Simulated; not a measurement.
# GeH (chair-type functionalised monolayer): the gap up the ladder of methods

What gap does each level of theory give for GeH (chair-type functionalised monolayer), and in what time?

Program: an electronic-structure code. Level of theory: density functionals, hybrids and G0W0, plane waves, PAW. Results are calculated unless marked as measured.

### 1. The starting structure

The cell holds 4 atoms: 2 Ge and 2 H. Its edges and angles: a = 3.966 Å, b = 3.966 Å, c = 30.800 Å, α = 90.0°, β = 90.0°, γ = 120.0°. It derives from Ge1H1. Vacuum lies along c.

The structure was relaxed with LDA. The runs that relaxed it are not among those shown. The Coulomb interaction is cut off across the vacuum.

The logs state that the PAW files were generated under PBE.

### 2. LDA on the 6×6×1 mesh

Levels along a band path and on the mesh show where this functional puts the band edges.

This step: DFT, LDA, plane waves, PAW; PAW set soft_1.

Contents of input.yaml:

```yaml
crystal:
  lattice:
    - [3.9656224036, 0.0, 0.0]
    - [-1.9828112018, 3.4343297434, 0.0]
    - [0.0, 0.0, 30.8]
  atoms:
    - { symbol: Ge, position: [0.3333333333, 0.6666666667, 0.5118603261] }
    - { symbol: Ge, position: [0.6666666667, 0.3333333333, 0.4881396739] }
    - { symbol: H, position: [0.3333333333, 0.6666666667, 0.5618823602] }
    - { symbol: H, position: [0.6666666667, 0.3333333333, 0.4381176398] }
  periodic: [true, true, false]
kpoints:
  mp_grid: { grid: [6, 6, 1] }
  band_path:
    path:
      - [0, 0, 0]
      - [0.5, 0, 0]
      - [0.3333333333333, 0.3333333333333, 0]
      - [0, 0, 0]
    npoints: 10
hamiltonian:
  xc: lda
  pseudopotentials: { kind: paw, paw: { folder: soft_1 }, xc_functional: pbe }
scf:
  occupations: { method: fermi_dirac, width: 0.02 }
  n_extra_bands: 5
output:
  eigenvalues: true
  forces: true
  stress: true
  write_density: true
  write_potential: true
  elf: true
  volumetric_format: npy
```

The run is started by

```bash
> dft run input.yaml --threads 2 --pin off --max-ram 73728MiB --backend cuda --events-out ev --progress --plain --runs-dir out --devices 1 --max-vram 13GiB
```

Numbers of over 12 decimals in the logs are rounded to 6 here.

The log of the run:

```text
scf.n_extra_bands = 5 over 15 filled bands (N_el = 30.0): the run solves 20 bands
GPUs: using 1 of 1 available (devices: 1).
Engine: dft, x86_64-unknown-linux-gnu
Pseudopotentials: kind: paw
Pseudopotential: Ge, paw, valence charge 14, recommended cutoff 420 eV (normal), soft_1/Ge.paw
Pseudopotential: H, paw, valence charge 1, recommended cutoff 420 eV (normal), soft_1/H.paw
Functional definition: SPW92
  exchange = slater_x
  correlation = pw_c
device memory: the entry about to start is reckoned to put 2.6 GiB on a device that reports 47.6 GiB free (of which the cap on the GPU budget leaves the run 13.0 GiB)
GPU FFT provider: cuFFT
GPU libraries: cuBLAS 13.8.2, cuFFT 12.4.0, cuSOLVER 12.3.4
Crystal: 4 atoms, lattice volume = 419.473 Å³
Basis set: ecut = 420 eV, 8275 PW (Γ)
Bands: 20, of which v1, the nominal top of the filled ones, is band 15 counted from 1 (14 counted from 0)
Symmetry: 12 space group operations
Space group: P-3m1 (ITA 164), of the structure as read, at distance tolerance 7.5e-5 Å
k-points: 7 of 36
Non-local potential: Ge, projectors of the file, l = 0: 2, l = 1: 2, l = 2: 3, l = 3: 1
Non-local potential: H, projectors of the file, l = 0: 2, l = 1: 1
PAW form: soft (Blöchl's): semilocal exchange-correlation on the pseudo side does not see the compensation charge
PAW frozen core: Ge, regenerated for the run's functional, and the local potential with it (the file was generated under x = pbe(κ = 0.804, μ = 0.219515), c = pbe(β = 0.066725))
PAW one-centre angular grid: Ge, 590 points (default); XC on 64 Gauss nodes
PAW one-centre angular grid: H, 110 points (default); XC on 64 Gauss nodes
Initial density: superposition of atomic densities (neutral atoms: chi_scale 0, normalization atom)
Initial wavefunctions: pseudopotential atomic-orbital guess
GPU buffer pool allocated for 157464 grid points (all kernels)
GPU transforms: local potential and band sums: pruned to the plane-wave sphere, on 25×27×216
Functional: x = slater, c = lda
SCF iter   1: F=—  HF=-8462.674740 eV  |F-HF|=—  |Δ(HF+E_count)|=         —  Δρ=2.09e-2  dr2=1.72e0  ethr=3.10e-3  ⟨swp⟩=10.3  Hψ=946  notcnv=0
preconditioner: auto → none  [insulator: Δε(μ)=1.405 eV  Ē_g=10.241 eV  σ=0.020 eV  W_gap=1.00  n_scr=16 (ndim 8)  ℏωp=5.7 eV  f_vac=0.792  D(μ)=0.00/eV (n_scr^D=0)  ε∞_Penn≈1.3]
SCF iter   2: F=—  HF=-8462.114652 eV  |F-HF|=—  |Δ(HF+E_count)|=   5.60e-1  Δρ=8.06e-3  dr2=2.15e-1  ethr=3.10e-3  ⟨swp⟩=3.3  Hψ=277  notcnv=0  defer=7
SCF iter   3: F=—  HF=-8462.047199 eV  |F-HF|=—  |Δ(HF+E_count)|=   6.75e-2  Δρ=1.36e-3  dr2=3.58e-3  ethr=7.16e-4  ⟨swp⟩=4.0  Hψ=297  notcnv=0  defer=7
SCF iter   4: F=—  HF=-8462.045879 eV  |F-HF|=—  |Δ(HF+E_count)|=   1.32e-3  Δρ=4.36e-4  dr2=3.94e-4  ethr=1.19e-5  ⟨swp⟩=3.6  Hψ=299  notcnv=0  defer=7
SCF iter   5: F=—  HF=-8462.045795 eV  |F-HF|=—  |Δ(HF+E_count)|=   8.44e-5  Δρ=1.33e-4  dr2=3.49e-5  ethr=1.31e-6  ⟨swp⟩=3.0  Hψ=261  notcnv=0  defer=7
SCF iter   6: F=—  HF=-8462.045871 eV  |F-HF|=—  |Δ(HF+E_count)|=   7.67e-5  Δρ=2.64e-5  dr2=4.52e-6  ethr=1.16e-7  ⟨swp⟩=2.7  Hψ=254  notcnv=0  defer=6
SCF iter   7: F=—  HF=-8462.045873 eV  |F-HF|=—  |Δ(HF+E_count)|=   1.67e-6  Δρ=4.09e-6  dr2=7.48e-8  ethr=3.33e-10  ⟨swp⟩=22.0  Hψ=1747  notcnv=0
SCF iter   8: F=-8462.045873 eV  HF=-8462.045873 eV  |F-HF|=3.76e-9  |Δ(HF+E_count)|=   4.50e-8  Δρ=9.25e-7  dr2=1.97e-9  ethr=2.49e-10  ⟨swp⟩=10.1  Hψ=993  notcnv=0
SCF 1 converged in 8 iterations: F = -8462.045873 eV  dr2 = 1.97e-9
  Residual-converged pass: ⟨swp⟩=1.0  Hψ=168  notcnv=0  max |occ|·‖R‖ = 6.9e-9 eV (tolerance 1.0e-8 eV)  dr2=1.97e-9  dr2_onsite=2.52e-10  max |Δocc| = 1.5e-23
[...]
device memory: the entry about to start is reckoned to put 2.4 GiB on a device that reports 42.3 GiB free (of which the cap on the GPU budget leaves the run 13.0 GiB)
NSCF: frozen V_eff on 31 k-points, pencils in batches of 32, up to order 88
WARN: The output density's exchange-correlation potential varies sharply where the density is thin. Do not read a vacuum level from v_tot or v_xc, or from such a field of the output density. On a cell that repeats whose density bears no net charge and no dipole along the vacuum's axis use v_es (v_loc + v_h of the components); under efield.dipole_correction with no amplitude use v_es + v_field, which holds any externa [...]
SCF converged after 8 iterations
Free energy (F): -8462.045873 eV
Harris-Foulkes:  -8462.045873 eV  (|F-HF|=3.76e-9)
Internal energy: -8462.045873 eV  (E = F + TS)
E sigma→0 (E₀):  -8462.045873 eV
Fermi energy:    -4.337964 eV
--- Per-component energies (eV) ---
  E_band       = -679.963266
  E_kinetic    = 212.011483
  E_local      = -45481.168937  (includes V_loc(G=0)·N_el)
  E_nonlocal   = 445.410004
  E_hartree    = 22446.313752
  E_xc         = -158.965393
  E_vxc        = -152.414075  (∫ρ·V_xc dr)
  E_paw        = -3872.580244  (= ΣΔE_a)
  E_vpaw       = -596.428988  (= ΣTr[D̂ρ^β])
  E_aug_tail   = -0.001793  (compensation charges beyond the density's cutoff)
  E_ewald      = 17943.118601
  E_core_change = 3.816653  (= ΣΔE_core)
  E_smearing   = -0.000000  (= −TS)
  E_closure    = -0.000000  (closes the sum)
  Σ components = -8462.045873   (vs F -8462.045873, Δ=0.00e0)
--- Forces (eV/Å), atoms counted from 1 ---
  atom   1  Ge     0.00000000     0.00000000    -0.00009387
  atom   2  Ge    -0.00000000    -0.00000000     0.00009387
  atom   3  H      0.00000000    -0.00000000    -0.00059550
  atom   4  H     -0.00000000     0.00000000     0.00059550
  max |Σ_I F_I| component: 1.84e-17 eV/Å
--- 2D stress c σ (N/m, compression-positive) ---
        0.011329       0.000000       0.000000
        0.000000       0.011329       0.000000
        0.000000       0.000000       0.000000
  P = ½ c Tr σ = 0.0113 N/m
--- Band table (eV; the first three rows and the last of 7) ---
  k-point 0: bands = [... 11 lower, -11.3064, -7.4315, -4.9676, -4.9676, -3.7222, -1.2117 (-1.2117°), -0.7593, -0.7593, ... 1 higher]
  k-point 1: bands = [... 11 lower, -11.3244, -7.4561, -7.0755, -5.5282, -2.4609, -0.9456 (-0.9456°), -0.7860 (-0.7860°), 0.1194, ... 1 higher]
  k-point 2: bands = [... 11 lower, -11.8933, -8.5835, -7.5758, -6.2954, -2.9227, -0.8568, -0.3583 (-0.3583°), 0.6574, ... 1 higher]
  k-point 6: bands = [... 11 lower, -13.5662, -8.4889, -8.0655, -8.0655, -0.8848, -0.4355, -0.4355, 2.0942, ... 1 higher]
  ° read free of the cell's end (the report's vacuum.weakly_bound_levels)
```

Wall time 6.8 s (1 × NVIDIA H100 80GB HBM3 (shared by 6 runs) with 2 threads of AMD EPYC 7R13 (Zen 3), shared host); peak memory 1 GiB.

The column dr2 measures how far the density is from self-consistency, as an energy; F and HF (Harris–Foulkes) agree once it is small.

Numbers from this step:

```
filled bands                    : 15
gap                             : 1.245 eV
valence top at                  : Γ
conduction bottom at            : Γ
least direct gap                : 1.245 eV
cell height                     : 30.80 Å
thickness between outer atoms   : 3.812 Å
ionisation potential (top face) : 4.968 eV
electron affinity (top face)    : 3.722 eV
```

Over mesh and path the gap is 1.245 eV, direct, at k = Γ. The program's warnings for this run: xc potential rough in thin density.

### 3. LDA+SOC on the 6×6×1 mesh

This run has two-component orbitals with spin-orbit coupling.

This step: DFT, LDA with spin-orbit coupling, plane waves, PAW; PAW set soft_1.

input.yaml, the sections that differ from step 2:

```yaml
hamiltonian:
  xc: lda
  pseudopotentials: { kind: paw_fr, paw: { folder: soft_1 }, xc_functional: pbe }
scf:
  occupations: { method: fermi_dirac, width: 0.02 }
  n_extra_bands: 10
magnetization:
  noncollinear: true
  spin_orbit: true
output:
  eigenvalues: true
  forces: true
  stress: true
# crystal, kpoints: as in step 2
```

The log of the run:

```text
[...]
GPUs: using 1 of 1 available (devices: 1).
[...]
non-collinear run that drives no moment, with spin-orbit: no starting moment large enough to seed its density (crystal.atoms[].spin), no starting occupations that ask for one, no magnetisation constraint and no magnetic field, so the semilocal B_xc is pinned to zero
[...]
GPU FFT provider: cuFFT
GPU libraries: cuBLAS 13.8.2, cuFFT 12.4.0, cuSOLVER 12.3.4
Crystal: 4 atoms, lattice volume = 419.473 Å³
Basis set: ecut = 420 eV, 8275 PW (Γ)
Bands: 40, of which v1, the nominal top of the filled ones, is band 30 counted from 1 (29 counted from 0)
Symmetry: 12 space group operations + 12 with time reversal
[...]
k-points: 7 of 36
Projection manifold: j_resolved (fully-relativistic pseudo-atomic orbitals)
[...]
atom   2  Ge     0.00000000    -0.00000000    -0.00025777
  atom   3  H      0.00000000    -0.00000000    -0.00243710
  atom   4  H     -0.00000000     0.00000000     0.00243710
  max |Σ_I F_I| component: 1.81e-19 eV/Å
--- 2D stress c σ (N/m, compression-positive) ---
        0.003876       0.000000       0.000000
        0.000000       0.003876       0.000000
        0.000000       0.000000       0.000000
  P = ½ c Tr σ = 0.0039 N/m
--- Band table (eV; the first three rows and the last of 7) ---
  k-point 0: bands = [... 26 lower, -5.0692, -5.0692, -4.8664, -4.8664, -3.7212, -3.7212, -1.2170 (-1.2170°), -1.2170 (-1.2170°), ... 6 higher]
  k-point 1: bands = [... 26 lower, -7.0746, -7.0746, -5.5270, -5.5270, -2.4616, -2.4616, -0.9465 (-0.9465°), -0.9465 (-0.9465°), ... 6 higher]
  k-point 2: bands = [... 26 lower, -7.5789, -7.5789, -6.2941, -6.2941, -2.9221, -2.9221, -0.8563, -0.8563, ... 6 higher]
  k-point 6: bands = [... 26 lower, -8.0783, -8.0783, -8.0481, -8.0481, -0.8845, -0.8845, -0.4449, -0.4449, ... 6 higher]
  ° read free of the cell's end (the report's vacuum.weakly_bound_levels)
[key lines of the parts left out:]
SCF converged after 7 iterations
Magnetization: |M| = 0.0000 μB,  M = (+0.0000, +0.0000, +0.0000) μB
Free energy (F): -8462.228095 eV
Fermi energy:    -4.293803 eV
```

Run time: 7.5 s. Hardware: 1 × NVIDIA H100 80GB HBM3 (shared by 6 runs) with 2 threads; peak memory 1.3 GiB; 7.4 s of CPU time.

This step gave:

| Quantity | Value |
| --- | --- |
| filled bands | 30 |
| gap | 1.145 eV |
| valence top at | Γ |
| conduction bottom at | Γ |
| least direct gap | 1.145 eV |
| cell height | 30.80 Å |
| thickness between outer atoms | 3.812 Å |
| ionisation potential (top face) | 4.866 eV |
| electron affinity (top face) | 3.721 eV |

Over mesh and path the gap is 1.145 eV, direct, at k = Γ. LDA+SOC against LDA: 1.145 − 1.245 = −0.100 eV, with the same mesh, set of files (read in its fully relativistic form for the spin-orbit run) and cutoff, and both edges at the same k points.

### 4. r2SCAN on the 6×6×1 mesh

r2SCAN is a meta-GGA: it depends on the kinetic-energy density as well as on the density and its gradient.

This step: DFT, r2SCAN, plane waves, PAW; PAW set soft_1.

Contents of input.yaml:

```yaml
crystal:
  lattice:
    - [3.9656224036, 0.0, 0.0]
    - [-1.9828112018, 3.4343297434, 0.0]
    - [0.0, 0.0, 30.8]
  atoms:
    - { symbol: Ge, position: [0.3333333333, 0.6666666667, 0.5118603261] }
    - { symbol: Ge, position: [0.6666666667, 0.3333333333, 0.4881396739] }
    - { symbol: H, position: [0.3333333333, 0.6666666667, 0.5618823602] }
    - { symbol: H, position: [0.6666666667, 0.3333333333, 0.4381176398] }
  periodic: [true, true, false]
kpoints:
  mp_grid: { grid: [6, 6, 1] }
  band_path:
    path: [[0.0, 0.0, 0.0], [0.5, 0.0, 0.0], [0.3333333333, 0.3333333333, 0.0]]
    npoints: 1
hamiltonian:
  xc: r2scan
  pseudopotentials: { kind: paw, paw: { folder: soft_1 } }
scf:
  occupations: { method: fixed }
  n_extra_bands: 5
output:
  eigenvalues: true
  forces: true
  stress: true
  write_density: true
  write_potential: true
  elf: true
  volumetric_format: npy
```

The log of the run:

```text
[...]
GPUs: using 1 of 1 available (devices: 1).
[...]
GPU FFT provider: cuFFT
GPU libraries: cuBLAS 13.8.2, cuFFT 12.4.0, cuSOLVER 12.3.4
Crystal: 4 atoms, lattice volume = 419.473 Å³
Basis set: ecut = 500 eV, 10691 PW (Γ), exchange–correlation on 120×120×900 points (64 copies of the dense FFT grid, shifted against one another)
[...]
k-point 1: bands = [... 11 lower, -11.6021, -7.7376, -7.1260, -5.5888, -2.0756, -0.4282 (-0.4283°), -0.2178 (-0.2179°), 0.5188, ... 1 higher]
  k-point 2: bands = [... 11 lower, -12.1531, -8.7905, -7.8628, -6.3949, -2.5393, -0.3034 (-0.3034°), 0.0741 (0.0741°), 1.3782, ... 1 higher]
  k-point 6: bands = [... 11 lower, -13.8827, -8.6302, -8.3423, -8.3423, -0.3447, 0.0657, 0.0657, 2.6506, ... 1 higher]
  ° read free of the cell's end (the report's vacuum.weakly_bound_levels)
[key lines of the parts left out:]
SCF converged after 7 iterations
Free energy (F): -8637.279400 eV
Fermi energy:    -5.002388 eV
P = ½ c Tr σ = 0.9463 N/m
```

Wall time 6 s (1 × NVIDIA H100 80GB HBM3 (shared by 6 runs) with 2 threads); peak memory 1.5 GiB.

This step gave:

```
gap                             : 1.729 eV
valence top at                  : Γ
conduction bottom at            : Γ
least direct gap                : 1.729 eV
ionisation potential (top face) : 5.002 eV
electron affinity (top face)    : 3.273 eV
```

Over mesh and listed points the gap is 1.729 eV, direct, at k = Γ. r2SCAN against LDA: 1.729 − 1.245 = +0.484 eV. The runs also differ in plane-wave cutoff (420 eV and 500 eV), so how much of this comes from the functional alone is not known. The program's warnings for this run: xc potential rough in thin density.

### 5. HSE06 on the 6×6×1 mesh

HSE06 mixes in a quarter of exact exchange at short range.

This step: DFT, HSE06, plane waves, PAW; PAW set soft_1.

Edit input.yaml of step 4 so:

```diff
@@ -17,3 +17,3 @@
 hamiltonian:
-  xc: r2scan
+  xc: hse06
   pseudopotentials: { kind: paw, paw: { folder: soft_1 } }
@@ -22,9 +22,4 @@
   n_extra_bands: 5
+  convergence: { dr2_threshold: 1.0e-10 }
 output:
   eigenvalues: true
-  forces: true
-  stress: true
-  write_density: true
-  write_potential: true
-  elf: true
-  volumetric_format: npy
```

The log of the run:

```text
[...]
GPUs: using 1 of 1 available (devices: 1).
[...]
davidson cushion auto → on  (no smearing: the cushion is to keep the highest requested band from converging to the state above it; pin scf.eigensolver.cushion to override)
[...]
GPU FFT provider: cuFFT
GPU libraries: cuBLAS 13.8.2, cuFFT 12.4.0, cuSOLVER 12.3.4
Crystal: 4 atoms, lattice volume = 419.473 Å³
Basis set: ecut = 420 eV, 8275 PW (Γ)
[...]
k-point 0: bands = [... 11 lower, -12.2262, -8.1517, -5.2173, -5.2173, -3.0460, -0.8562, -0.3428, -0.1542, ... 1 higher]
  k-point 1: bands = [... 11 lower, -12.2324, -8.1838, -7.4025, -5.8172, -1.8555, -0.5396, -0.3107, 0.4287, ... 1 higher]
  k-point 2: bands = [... 11 lower, -12.7930, -9.2198, -8.3047, -6.6597, -2.3547, -0.2430, 0.1783, 0.9571, ... 1 higher]
  k-point 6: bands = [... 11 lower, -14.6027, -9.0226, -8.7888, -8.7888, -0.2264, 0.2495, 0.2495, 2.6486, ... 1 higher]
  the weakly bound empty levels are not read free of the cell's end (exact_exchange)
[key lines of the parts left out:]
Free energy (F): -8623.143302 eV
Fermi energy:    -5.217330 eV
```

Wall time 21 s (1 × NVIDIA H100 80GB HBM3 (shared by 6 runs) with 2 threads); peak memory 1.4 GiB.

Numbers from this step:

| Quantity | Value |
| --- | --- |
| gap | 2.171 eV |
| valence top at | Γ |
| conduction bottom at | Γ |
| least direct gap | 2.171 eV |
| ionisation potential (top face) | 5.217 eV |
| electron affinity (top face) | 3.046 eV |
| exact-exchange fraction | 0.25 |

Over mesh and listed points the gap is 2.171 eV, direct, at k = Γ. HSE06 against LDA: 2.171 − 1.245 = +0.926 eV, with the same mesh, files and cutoff, and both edges at the same k points.

### 6. PBE0 on the 6×6×1 mesh

PBE0 mixes in a quarter of exact exchange at all distances.

This step: DFT, PBE0, plane waves, PAW; PAW set soft_1.

Edit input.yaml of step 5 so:

```diff
@@ -17,3 +17,3 @@
 hamiltonian:
-  xc: hse06
+  xc: pbe0
   pseudopotentials: { kind: paw, paw: { folder: soft_1 } }
@@ -22,3 +22,2 @@
   n_extra_bands: 5
-  convergence: { dr2_threshold: 1.0e-10 }
 output:
```

The log of the run:

```text
[...]
GPUs: using 1 of 1 available (devices: 1).
[...]
GPU FFT provider: cuFFT
GPU libraries: cuBLAS 13.8.2, cuFFT 12.4.0, cuSOLVER 12.3.4
Crystal: 4 atoms, lattice volume = 419.473 Å³
Basis set: ecut = 420 eV, 8275 PW (Γ)
Bands: 20, of which v1, the nominal top of the filled ones, is band 15 counted from 1 (14 counted from 0)
Symmetry: 12 space group operations
[...]
k-points: 7 of 36
[...]
k-point 0: bands = [... 11 lower, -12.6500, -8.5413, -5.5434, -5.5434, -2.7445, -0.5662, -0.1470, 0.2074, ... 1 higher]
  k-point 1: bands = [... 11 lower, -12.6550, -8.5725, -7.7715, -6.1535, -1.5253, -0.2424, -0.0243, 0.5936, ... 1 higher]
  k-point 2: bands = [... 11 lower, -13.2170, -9.6254, -8.6941, -7.0153, -2.0224, 0.1079, 0.5279, 1.2094, ... 1 higher]
  k-point 6: bands = [... 11 lower, -15.0325, -9.4324, -9.1836, -9.1836, 0.1346, 0.6201, 0.6201, 2.9892, ... 1 higher]
  the weakly bound empty levels are not read free of the cell's end (exact_exchange)
[key lines of the parts left out:]
Free energy (F): -8623.156777 eV
Fermi energy:    -5.543434 eV
```

Elapsed: 11 s, on 1 × NVIDIA H100 80GB HBM3 (shared by 6 runs) with 2 threads; peak memory 1.4 GiB.

This step gave:

| Item | Value |
| --- | --- |
| gap | 2.799 eV |
| valence top at | Γ |
| conduction bottom at | Γ |
| least direct gap | 2.799 eV |
| ionisation potential (top face) | 5.543 eV |
| electron affinity (top face) | 2.744 eV |
| exact-exchange fraction | 0.25 |

Over mesh and listed points the gap is 2.799 eV, direct, at k = Γ. PBE0 against HSE06: 2.799 − 2.171 = +0.628 eV, with the same mesh, files and cutoff, and both edges at the same k points.

(Continued in part 2 of 2.)

[Paths, hosts, dates, memory and timing lines, banners, echoed tables and standing remarks are left out of the program output.]

[Logs are printed without paths, hosts, clocks, repeated set-up lines and the standing remarks that a program may print on its own settings, such as how far it seeks lower states.]

[Runs of the session that timed out or met a known fault of the program may be left out.]

[Cells called generated may have been cut or substituted from an entry of the Crystallography Open Database or the Materials Project.]

[Hosts, paths, dates, database ids (printed as entryN), source tags and the programs' standing remarks are cut or masked in the printed files.]
